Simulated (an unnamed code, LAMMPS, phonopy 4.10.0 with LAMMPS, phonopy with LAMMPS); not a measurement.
# KNaF2 (R-3m): what fitted potentials make of the phonons

Aim: how well do published interatomic potentials give the phonons of KNaF2 (R-3m)?

Main program and level: unnamed code; DFT LDA, scalar-relativistic, plane waves, PAW (first level).

This is a report of a sequence of runs, with most program output left out.

The structure was built from a prototype and need not be the compound's stable phase.

**1. The structure**

Symmetry: R-3m, No. 166, trigonal system. Conventional cell: a = 3.547 Å, b = 3.547 Å, c = 17.378 Å, α = 90.00°, β = 90.00°, γ = 120.00°. Nearest to Na lie 6 F at 2.51 Å. Nearest to K lie 6 F at 2.51 Å. Nearest to F lie 3 Na at 2.51 Å and 3 K at 2.51 Å. Farther neighbours and most contacts between anions are not listed.

**2. A probe with smearing**

A cheap run with smearing and empty bands tells whether the crystal has a gap, which sets the smearing width and the k meshes later on.

The input, input.yaml:

```yaml
crystal:
  lattice:
    - [1.77361045, 1.02399447, 5.79258748]
    - [-1.77361045, 1.02399447, 5.79258748]
    - [0.0, -2.04798894, 5.79258748]
  atoms:
    - { symbol: Na, position: [0.0, 0.0, 0.0] }
    - { symbol: K, position: [0.5, 0.5, 0.5] }
    - { symbol: F, position: [0.25, 0.25, 0.25] }
    - { symbol: F, position: [0.75, 0.75, 0.75] }
kpoints:
  mp_grid: { grid: [6, 6, 6] }
hamiltonian:
  xc: lda
scf:
  occupations: { method: gaussian, width: 0.1 }
output:
  forces: true
  stress: true
  eigenvalues: true
```

Run with:

```bash
$ dft run input.yaml --threads 2 --pin off --max-ram 5120MiB --backend cpu --events-out ev --progress --plain --runs-dir out
```

The job ended after 0.93 s (2 threads of Arm Neoverse V2, shared host; peak memory 0.3 GiB; 1.7 s of CPU time).

Numbers from this step:

```
pressure          : -2.552 GPa
gap on the k-mesh : 5.707 eV
volume per atom   : 15.78 Å³
```

A gap of 5.7 eV opens on this mesh, so the crystal is taken as an insulator; the start stands at -2.6 GPa.

**3. Rough relaxation**

The start is far from rest, so a first relaxation with loose thresholds takes it most of the way.

Edit input.yaml of step 2 so:

```diff
@@ -20 +20,6 @@
   eigenvalues: true
+relax:
+  adjacent_minimum: "off"
+  f_tol: 0.05
+  max_steps: 80
+  cell: { stress_tol: 0.5 }
```

It took 6.5 s on 2 threads; peak memory 0.33 GiB; 12 s of CPU time.

The steps of the relaxation:

```tsv
step	energy less that of the first step (eV)	largest force component (eV/Å)	pressure (GPa)	volume (Å³)
1	0.0000	0.8070	-2.55	63.12
2	-0.1979	0.0775	-2.37	60.34
3	-0.2376	0.0935	0.01	56.94
4	-0.2385	0.0035	0.00	57.09
5*	-0.2264	0.0035	-0.44	57.09
6	-0.2292	0.0014	0.05	56.53
7*	-0.2272	0.0014	0.01	56.53
```

Relaxation steps marked * repeat the geometry before them on a plane-wave basis chosen anew for their cell, so energy and pressure can jump there.

Forces are held to the 12 operations that the run works with; a distortion that breaks them can't arise in this run.

```tsv
conventional cell, symmetrised	before	after	change
a (Å)	3.547	3.395	-4.3 %
b (Å)	3.547	3.395	-4.3 %
c (Å)	17.378	16.993	-2.2 %
volume (Å³/atom)	15.78	14.13	-10.4 %
```

The atoms that moved most (Å, as changes of fractional coordinates times the final cell):

```tsv
atom	dx	dy	dz	length
F3	0.000	0.000	0.184	0.184
F4	0.000	0.000	-0.184	0.184
```

Worked out from the results:

```yaml
pressure: 0.01317 GPa
gap_on_the_k_mesh: 6.306 eV
volume_per_atom: 14.13 Å³
```

**4. Relaxing the cell and atoms**

Harmonic phonons need atoms free of forces, and the cell at zero pressure is wanted, so the reference level first brings cell and atoms to rest.

The input, input.yaml:

```yaml
crystal:
  lattice:
    - [1.6973911384, 0.9799892307, 5.664346042]
    - [-1.6973911384, 0.9799892307, 5.664346042]
    - [0.0, -1.9599784613, 5.664346042]
  atoms:
    - { symbol: Na, position: [0.0, 0.0, 0.0] }
    - { symbol: K, position: [0.5, 0.5, 0.5] }
    - { symbol: F, position: [0.2608381349, 0.2608381349, 0.2608381349] }
    - { symbol: F, position: [0.7391618651, 0.7391618651, 0.7391618651] }
kpoints:
  mp_grid: { grid: [9, 9, 9] }
hamiltonian:
  xc: lda
scf:
  occupations: { method: gaussian, width: 0.02 }
output:
  forces: true
  stress: true
  eigenvalues: true
  write_density: true
  write_potential: true
  elf: true
  volumetric_format: npy
relax:
  adjacent_minimum: "off"
  f_tol: 0.005
  max_steps: 80
  cell: { stress_tol: 0.05 }
```

Wall time 4.4 s (2 threads); peak memory 0.37 GiB; 8.6 s of CPU time.

Little changed from the start: no atom moved by 0.005 Å and no cell edge by 0.1 %.

Worked out from the results:

```
pressure : 0.01334 GPa
```

**5. Tight relaxation**

Linear response wants forces and stress near zero, so the relaxation is tightened. Mesh or smearing change with it, which can move the cell a little.

Edit input.yaml of step 4 so:

```diff
@@ -15,3 +15,3 @@
 scf:
-  occupations: { method: gaussian, width: 0.02 }
+  occupations: { method: fixed }
 output:
@@ -26,4 +26,4 @@
   adjacent_minimum: "off"
-  f_tol: 0.005
-  max_steps: 80
-  cell: { stress_tol: 0.05 }
+  f_tol: 0.001
+  max_steps: 60
+  cell: { stress_tol: 0.01 }
```

Wall time 6.2 s (2 threads); peak memory 0.37 GiB.

Little changed from the start: no atom moved by 0.005 Å and no cell edge by 0.1 %.

Numbers from this step:

```
pressure          : 0.004258 GPa
gap on the k-mesh : 6.304 eV
volume per atom   : 14.14 Å³
```

The pressure is down to 0.004 GPa, small enough for phonons.

**6. Reference phonons by linear response**

Linear response needs no supercell and no finite shift, so it serves as the reference. The response to a field is asked too, for the Born charges and infrared strengths. Its interpolated bands hold the LO-TO term, so only solved modes are compared with the displaced cells.

The input, input.yaml:

```yaml
crystal:
  lattice:
    - [1.6980147273, 0.9803492599, 5.6612461095]
    - [-1.6980147273, 0.9803492599, 5.6612461095]
    - [0.0, -1.9606985198, 5.6612461095]
  atoms:
    - { symbol: Na, position: [0.0, 0.0, 0.0] }
    - { symbol: K, position: [0.5, 0.5, 0.5] }
    - { symbol: F, position: [0.2608574479, 0.2608574479, 0.2608574479] }
    - { symbol: F, position: [0.7391425521, 0.7391425521, 0.7391425521] }
kpoints:
  mp_grid: { grid: [10, 10, 10] }
hamiltonian:
  xc: lda
scf:
  occupations: { method: fixed }
output:
  eigenvalues: true
phonons:
  method: dfpt
  qmesh: [2, 2, 2]
  temperatures: { t_max: 1000, t_step: 50 }
  qpath:
    path:
      - [[0.0, 0.0, 0.0], [0.5, 0.5, 0.5], [0.81334179, 0.18665821, 0.5]]
      - [[0.5, -0.18665821, 0.18665821], [0.5, 0.0, 0.0], [0.0, 0.0, 0.0], [0.3433291, -0.3433291, 0.0]]
      - [[0.6566709, 0.0, 0.3433291], [0.5, 0.0, 0.5], [0.0, 0.0, 0.0]]
    npoints: 12
```

Run time: 13 min. Hardware: 2 threads; peak memory 1.6 GiB; 25 min of CPU time.

Numbers from this step:

```
sum-rule residual before enforcement                               : 1.41e-4 eV/Å²
miss of the charge sum rule                                        : 6.30e-6 e
lowest frequency on the path                                       : 0 cm⁻¹
share of modes beyond 3i cm⁻¹ on the dense interpolated mesh       : 0
mean frequency                                                     : 202.1 cm⁻¹
Debye temperature (second moment)                                  : 395 K
logarithmic mean frequency                                         : 189.8 cm⁻¹
highest optical zone-centre mode (no LO-TO term)                   : 302.5 cm⁻¹
lowest optical zone-centre mode                                    : 152.3 cm⁻¹
mean high-frequency dielectric constant                            : 2.054
largest Born charge in size (third of the trace)                   : 1.135 e
highest mode moved by the LO-TO term                               : 385.2 cm⁻¹
lowest mode on the q mesh (acoustic ones at the zone centre apart) : 88.71 cm⁻¹
zero-point energy per atom                                         : 37.59 meV
```

Frequencies (cm⁻¹) at each irreducible wavevector; negative means imaginary. Frequencies by wavevector:

```tsv
q (fractions)	star	mode 1	mode 2	mode 3	mode 4	mode 10	mode 11	mode 12
0 0 0	1	0	0	0	152.3	238.2	263.8	302.5
0 0 -0.5	3	100.1	144.2	152.4	161.5	244.2	276.4	281.3
0 -0.5 -0.5	3	104.2	106.2	152.9	160	246.2	281.5	293.3
-0.5 -0.5 -0.5	1	88.71	88.71	107.1	107.1	221.6	355.3	366.6
```

No LO-TO term; unit eigenvectors of the mass-weighted matrix. Modes at Γ, with each element's share of the kinetic energy:

```tsv
mode	frequency (cm⁻¹)	Na %	K %	F %
1	0.0	23	39	38
2	0.0	23	39	38
3	0.0	23	39	38
4	152.3	52	46	2
5	152.3	52	46	2
6	200.4	0	0	100
7	200.4	0	0	100
8	228.7	25	15	60
9	228.7	25	15	60
10	238.2	11	27	62
11	263.8	66	34	0
12	302.5	0	0	100
```

Displacements in mode 4 (152.3 cm⁻¹), the largest set to 1:
```
Na1  1.00  0.03  0.00
K2  -0.72 -0.02  0.00
F3   0.14  0.00  0.00
F4   0.14  0.00  0.00
```

Displacements in mode 7 (200.4 cm⁻¹), the largest set to 1:
```
Na1  0.00  0.00  0.00
K2   0.00  0.00  0.00
F3   1.00  0.49  0.00
F4  -1.00 -0.49  0.00
```

Transverse modes. Infrared lines, with heights relative to the strongest:

```tsv
position (cm⁻¹)	label	IR intensity ((D/Å)²/amu), degenerate modes summed, relative
152	Eu	0.1
200	Eg	0.0
229	Eu	100
238	A2u	52
264	A2u	2.0
302	A1g	0.0
```

The lowest mode on the 2×2×2 mesh, acoustic ones at Γ apart, lies at 89 cm⁻¹.

**7. Relaxing the cell, LAMMPS embedded-ion method (alkali halides)**

A level has its own equilibrium cell, which is sought here. A fitted potential has no electrons, so forces cost next to nothing and the supercell can be larger; its curvature is only as good as its fit.

This step: embedded-ion method (alkali halides) interatomic potential (LAMMPS 22 Jul 2025).

The input, relax.py:

```python
import os
import numpy as np
from ase.io import read, write
from ase.calculators.lammpslib import LAMMPSlib
from ase.constraints import FixSymmetry
from ase.optimize import BFGS
from ase.filters import FrechetCellFilter

def calculator(label):
    return LAMMPSlib(lmpcmds=['pair_style eim', 'pair_coeff * * Na K F ffield.eim Na K F'],
                     atom_types={'Na': 1, 'K': 2, 'F': 3}, lammps_header=['units metal', 'atom_style charge', 'atom_modify map array sort 0 0'], log_file=label + '.lammps', keep_alive=True)

atoms = read('POSCAR')
atoms.set_constraint(FixSymmetry(atoms, symprec=1e-3))
atoms.calc = calculator('relax')
opt = BFGS(FrechetCellFilter(atoms), trajectory='relax.traj')
if not opt.run(fmax=0.002, steps=80):
    raise RuntimeError('relaxation not converged')
print('cell', atoms.cell.cellpar().round(4), 'volume per atom', round(atoms.get_volume() / len(atoms), 4))
```

The input, POSCAR:

```
Na K  F 
 1.0000000000000000
     1.6980147273281334    0.9803492599275042    5.6612461094899613
    -1.6980147273281334    0.9803492599275042    5.6612461094899613
     0.0000000000000000   -1.9606985198050353    5.6612461094986157
 Na  K   F  
   1   1   2
Direct
  0.0000000000000000 -0.0000000000000000  0.0000000000000000
  0.5000000000000000  0.5000000000000000  0.4999999999999999
  0.2608574479324360  0.2608574479324360  0.2608574479324360
  0.7391425520675643  0.7391425520675642  0.7391425520675643
```

Run with:

```bash
$ python relax.py
```

The steps of the relaxation:

```tsv
step	energy less that of the first step (eV)	largest force (eV/Å)	volume (Å³)
1	0.0000	1.3580	56.54
2	-0.1899	0.6311	57.77
3	-0.3842	0.3134	60.53
4	-0.4131	0.4396	61.68
5	-0.4289	0.3851	62.42
6	-0.4431	0.1946	62.98
7	-0.4505	0.0103	63.02
8	-0.4536	0.1382	62.83
9	-0.4555	0.1784	62.63
10	-0.4590	0.1754	62.31
11	-0.4621	0.0997	62.14
12	-0.4632	0.0152	62.11
13	-0.4633	0.0064	62.19
14	-0.4633	0.0004	62.22
```

```tsv
conventional cell, symmetrised	before	after	change
a (Å)	3.396	3.582	+5.5 %
b (Å)	3.396	3.582	+5.5 %
c (Å)	16.984	16.803	-1.1 %
volume (Å³/atom)	14.14	15.56	+10.0 %
```

The atoms that moved most (Å, as changes of fractional coordinates times the final cell):

```tsv
atom	dx	dy	dz	length
F4	0.000	0.000	-0.027	0.027
F3	0.000	0.000	0.027	0.027
```

The relaxed structure:

```
Na K F
1.0
     1.79077    1.03390    5.60110
    -1.79077    1.03390    5.60110
     0.00000   -2.06781    5.60110
Na K F
1 1 2
Direct
  0.00000 0.00000 0.00000
  0.50000 0.50000 0.50000
  0.26246 0.26246 0.26246
  0.73754 0.73754 0.73754
```

Worked out from the results:

| Item | Value |
| --- | --- |
| volume per atom | 15.56 Å³ |

Its volume is 10.0 % above that of the first level.

**8. Forces on displaced supercells, LAMMPS embedded-ion method (alkali halides) (own cell)**

Moving one atom of a 3×3×3 supercell by 0.02 Å and reading all forces gives a row of force constants; symmetry keeps the number of cells small.

The input, forces.py:

```python
import os
import numpy as np
from ase.io import read, write
from ase.calculators.lammpslib import LAMMPSlib
from glob import glob

def calculator(label):
    return LAMMPSlib(lmpcmds=['pair_style eim', 'pair_coeff * * Na K F ffield.eim Na K F'],
                     atom_types={'Na': 1, 'K': 2, 'F': 3}, lammps_header=['units metal', 'atom_style charge', 'atom_modify map array sort 0 0'], log_file=label + '.lammps', keep_alive=True)

forces = []
for name in sorted(glob('POSCAR-*')):
    atoms = read(name, format='vasp')
    atoms.calc = calculator(name.replace('POSCAR', 'disp'))
    forces.append(atoms.get_forces())
    print(name, 'energy', round(atoms.get_potential_energy(), 6), 'eV  largest force', round(float(abs(forces[-1]).max()), 5), 'eV/A', flush=True)
np.save('forces.npy', np.array(forces))
```

The input, POSCAR:

```
Na K  F 
 1.0000000000000000
     1.7907726207839687    1.0339030713337041    5.6010989969235085
    -1.7907726207839709    1.0339030713337052    5.6010989969235085
     0.0000000000000000   -2.0678060926674067    5.6010990061529746
 Na  K   F  
   1   1   2
Direct
  0.0000000000000000 -0.0000000000000000 -0.0000000000000000
  0.5000000000000001  0.5000000000000001  0.5000000000000000
  0.2624615000000000  0.2624615000000001  0.2624615000000000
  0.7375385000000002  0.7375385000000000  0.7375385000000000
```

The input, displace.py:

```python
import phonopy
from phonopy.interface.calculator import read_crystal_structure, write_supercells_with_displacements

cell, info = read_crystal_structure('POSCAR', interface_mode='vasp')
ph = phonopy.Phonopy(cell, supercell_matrix=[3, 3, 3], primitive_matrix='P')
ph.generate_displacements(distance=0.02)
write_supercells_with_displacements('vasp', ph.supercell, ph.supercells_with_displacements)
ph.save('phonopy_disp.yaml')
print(len(ph.supercells_with_displacements), 'displaced supercells of', len(ph.supercell), 'atoms')
```

Run with:

```bash
$ python displace.py
$ python forces.py
```

The largest force components lie between 0.23 and 0.42 eV/Å.

**9. Force constants by phonopy, LAMMPS embedded-ion method (alkali halides) (own cell)**

Forces over shifts give the constants, symmetry fills in the rest, and the drift of the forces is removed so that the acoustic modes vanish at Γ. Only wavevectors that fit the supercell are exact.

The input, phonons.py:

```python
import numpy as np
import phonopy

ph = phonopy.load('phonopy_disp.yaml', produce_fc=False, is_nac=False)
f = np.load('forces.npy')
ph.forces = f - f.mean(axis=1, keepdims=True)
ph.produce_force_constants()
ph.symmetrize_force_constants()
ph.run_mesh([3, 3, 3], is_gamma_center=True)
for q, w, x in zip(ph.mesh.qpoints, ph.mesh.weights, ph.mesh.frequencies):
    print('q', np.round(q, 4), 'weight', w, 'THz', np.round(x, 3))
ph.run_mesh([15, 15, 15], is_gamma_center=True)
ph.run_thermal_properties(temperatures=[100, 300], cutoff_frequency=0.05)
for t, F, S, C in zip(*ph.thermal_properties.thermal_properties):
    print(f'T {t:.0f} K  F {F:.3f} kJ/mol  S {S:.3f} J/K/mol  Cv {C:.3f} J/K/mol')
```

Run with:

```bash
$ python phonons.py
```

Numbers from this step:

| Property | Result |
| --- | --- |
| mean frequency | 386.6 cm⁻¹ |
| Debye temperature (second moment) | 752 K |
| logarithmic mean frequency | 363.4 cm⁻¹ |
| highest optical zone-centre mode (no LO-TO term) | 545.9 cm⁻¹ |
| lowest optical zone-centre mode | 314.3 cm⁻¹ |
| lowest mode on the q mesh (acoustic ones at the zone centre apart) | 134.9 cm⁻¹ |
| zero-point energy per atom | 71.9 meV |
| heat capacity at 300 K | 18.67 J/(mol atoms K) |
| vibrational entropy at 300 K | 14.59 J/(mol atoms K) |

No LO-TO term; unit eigenvectors of the mass-weighted matrix. Modes at Γ, with each element's share of the kinetic energy:

```tsv
mode	frequency (cm⁻¹)	Na %	K %	F %
1	0.0	23	39	38
2	0.0	23	39	38
3	0.0	23	39	38
4	314.3	72	26	2
5	314.3	72	26	2
6	392.8	0	0	100
7	392.8	0	0	100
8	454.7	55	1	44
9	474.8	0	0	100
10	479.3	5	35	60
11	479.3	5	35	60
12	545.9	22	60	18
```

Displacements in mode 4 (314.3 cm⁻¹), the largest set to 1:
```
Na1  0.41  1.00  0.00
K2  -0.19 -0.46  0.00
F3  -0.05 -0.13  0.00
F4  -0.05 -0.13  0.00
```

Displacements in mode 12 (545.9 cm⁻¹), the largest set to 1:
```
Na1  0.00  0.00 -0.79
K2   0.00  0.00  1.00
F3   0.00  0.00 -0.55
F4   0.00  0.00 -0.55
```

Frequencies (cm⁻¹) at each irreducible wavevector; negative means imaginary. Frequencies by wavevector:

```tsv
q (fractions)	star	mode 1	mode 2	mode 3	mode 4	mode 10	mode 11	mode 12
0 0 0	1	0	0	0	314.3	479.4	479.4	545.9
0.3333 0 0	6	183.6	220.9	301.7	314.1	490.4	538.7	562.4
0.3333 0.3333 0	6	188.8	218.3	275.9	304.2	501.9	542	573.8
-0.3333 0.3333 0	6	212.1	311.6	312.5	369.5	531	555	561.8
0.3333 0.3333 0.3333	2	134.9	134.9	173.7	260.7	479.3	479.3	563.2
0.6667 0.3333 0.3333	6	146.1	209.4	263.9	305.8	507.6	522.6	554.8
```

Phonopy, no LO-TO term. The phonon branches at the labelled points (cm⁻¹):

```tsv
point	branch 1	branch 2	branch 3	branch 4	branch 9	branch 10	branch 11	branch 12
Γ	0	0	0	314	475	479	479	546
halfway	103	103	131	281	457	479	479	560
T	177	177	228	228	460	479	479	565
halfway	137	225	232	272	450	509	531	534
H2	200	298	328	358	455	528	551	566
jump to H0	200	298	328	358	455	528	551	566
halfway	252	270	308	349	451	533	533	569
L	225	275	291	328	453	495	533	577
halfway	144	171	280	307	448	486	535	549
Γ	0	0	0	314	475	479	479	546
halfway	178	216	307	314	442	501	544	556
S0	206	309	317	366	454	530	551	566
jump to S2	206	309	317	366	454	530	551	566
halfway	172	275	318	327	460	528	530	588
F	163	242	306	326	463	517	535	596
halfway	166	174	278	285	457	488	540	554
Γ	0	0	0	314	475	479	479	546
```

The phonon density of states has structure finer than the step of the table below, so its rows give means over 20 cm⁻¹, whole bins alone (the curve runs from -10 to 623 cm⁻¹). Peaks (cm⁻¹: height): F 324.7: 0.0103, 388.4: 0.0346, 444.2: 0.0423, 531.8: 0.0253; K 237.0: 0.00956, 531.8: 0.0224, 567.7: 0.0155; Na 308.7: 0.0192, 392.4: 0.0216, 440.2: 0.0201, 539.8: 0.00336.

Phonopy on the run's constants, 19x19x19 mesh, Gaussian sigma 4.5 cm-1. Phonon density of states against wavenumber; means over each step; values in 1/cm⁻¹/cell:

```tsv
wavenumber (cm⁻¹)	F	K	Na
0	8.0e-6	8.0e-6	4.0e-6
20	3.2e-5	3.2e-5	2.2e-5
40	1.6e-4	1.6e-4	9.3e-5
60	4.0e-4	4.1e-4	2.4e-4
80	6.6e-4	6.7e-4	3.9e-4
100	0.00107	0.00109	6.2e-4
120	0.00178	0.00183	0.00100
140	0.00368	0.00396	0.00190
160	0.00432	0.00499	0.00190
180	0.00480	0.00583	0.00179
200	0.00551	0.00670	0.00179
220	0.00686	0.00818	0.00182
240	0.00794	0.00903	0.00240
260	0.00719	0.00685	0.00363
280	0.00755	0.00536	0.00735
300	0.00924	0.00632	0.0169
320	0.00955	0.00697	0.0149
340	0.00573	0.00262	0.00807
360	0.00431	7.1e-4	0.00596
380	0.0268	0.00172	0.0173
400	0.0293	0.00192	0.0181
420	0.0319	0.00168	0.0116
440	0.0388	0.00128	0.0175
460	0.0209	4.2e-4	0.00720
480	0.00577	0.00359	3.1e-4
500	0.0120	0.00865	9.2e-4
520	0.0178	0.0153	0.00182
540	0.0204	0.0192	0.00301
560	0.00946	0.0130	8.3e-4
580	0.00541	0.0102	5.0e-4
600	6.2e-4	0.00127	8.7e-5
```

Harmonic thermodynamic functions per atom, summed by phonopy over a mesh off the zone centre; melting is ignored. Thermodynamic functions:

```tsv
T (K)	F_vib (meV/atom)	S (J/mol-atom/K)	C_V (J/mol-atom/K)
0	71.9	0	0
50	71.87	0.244	0.767
100	71.41	1.79	4.588
200	66.54	7.967	13.73
300	54.79	14.59	18.67
400	36.61	20.33	21.07
500	12.95	25.18	22.35
600	-15.35	29.33	23.1
700	-47.66	32.93	23.57
800	-83.46	36.1	23.88
900	-122.4	38.92	24.1
1000	-164.1	41.47	24.25
```

The highest optical mode at Γ goes from 303 cm⁻¹ in the first level to 546 cm⁻¹, in a cell 10.0 % larger.

**10. Side by side: unnamed-code LDA and LAMMPS embedded-ion method (alkali halides) (own cell)**

Modes are matched by rank at each shared wavevector, so modes of unlike symmetry can be paired where their order differs.

Worked out from the results:

* root-mean-square difference: 211.4 cm⁻¹
* largest difference: 246.0 cm⁻¹

Mode numbers are those of the first run; the acoustic modes at Γ are left out. Frequencies side by side, by row:

```tsv
q (reciprocal lattice)	mode	unnamed-code LDA (cm⁻¹)	LAMMPS embedded-ion method (alkali halides) (own cell) (cm⁻¹)
0 0 0	4	152.3	314.3
0 0 0	5	152.3	314.3
0 0 0	6	200.4	392.8
0 0 0	7	200.4	392.8
0 0 0	8	228.7	454.7
0 0 0	9	228.7	474.8
0 0 0	10	238.2	479.4
0 0 0	11	263.8	479.4
0 0 0	12	302.5	545.9
```

Differences on the mesh leave out the acoustic modes at Γ and count each listed wavevector once.

The two meshes share Γ alone, where the optical modes differ by 246.0 cm⁻¹ at most.

(Part 1 of 3 ends here.)

[Host names and launcher messages were left out of these logs when they were recorded.]

[Logs are printed without paths, hosts, clocks, repeated set-up lines and the standing remarks that a program may print on its own settings, such as how far it seeks lower states.]

[Hosts, paths, dates, database ids (printed as entryN), source tags and the programs' standing remarks are cut or masked in the printed files.]
